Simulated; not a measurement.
An input for the program (ZrSe2/ZrSe2 (1T bilayer)):

```yaml
crystal:
  lattice:
    - [3.79, 0.0, 0.0]
    - [-1.895, 3.2822362803, 0.0]
    - [0.0, 0.0, 46.0]
  atoms:
    - { symbol: Zr, position: [0.0, 0.0, 0.4319565218] }
    - { symbol: Se, position: [0.3333333333, 0.6666666667, 0.4663043478] }
    - { symbol: Se, position: [0.6666666667, 0.3333333333, 0.3976086956] }
    - { symbol: Zr, position: [0.6666666667, 0.3333333333, 0.5680434782] }
    - { symbol: Se, position: [0.0, 0.0, 0.6023913044] }
    - { symbol: Se, position: [0.3333333333, 0.6666666667, 0.5336956522] }
  periodic: [true, true, false]
kpoints:
  mp_grid: { grid: [6, 6, 1] }
hamiltonian:
  xc: pbe
  dispersion: d3bj
  pseudopotentials: { kind: paw, paw: { folder: soft_1 } }
scf:
  occupations: { method: fermi_dirac, width: 0.02 }
relax:
  f_tol: 0.01
  max_steps: 100
  cell: {}
```

```sh
dft run input.yaml --threads 4 --pin off --max-ram 17510MiB --backend cpu --events-out ev --progress --plain --runs-dir out
```

Question: Estimate wall time and host memory on 4 threads of Arm Neoverse V1, shared host.

It took 23 s; on shared hardware allow 12 s to 46 s. Peak host memory was 1.1 GiB. The sizes that set the cost: 11049 plane waves a state, 7 irreducible k points and 52 SCF cycles.

[Paths, hosts, dates, memory and timing lines, banners, echoed tables and standing remarks are left out of the program output.]

[Logs are printed without paths, hosts, clocks, repeated set-up lines and the standing remarks that a program may print on its own settings, such as how far it seeks lower states.]

[Runs of the session that timed out or met a known fault of the program may be left out.]

[Cells called generated may have been cut or substituted from an entry of the Crystallography Open Database or the Materials Project.]

[Hosts, paths, dates, database ids (printed as entryN), source tags and the programs' standing remarks are cut or masked in the printed files.]
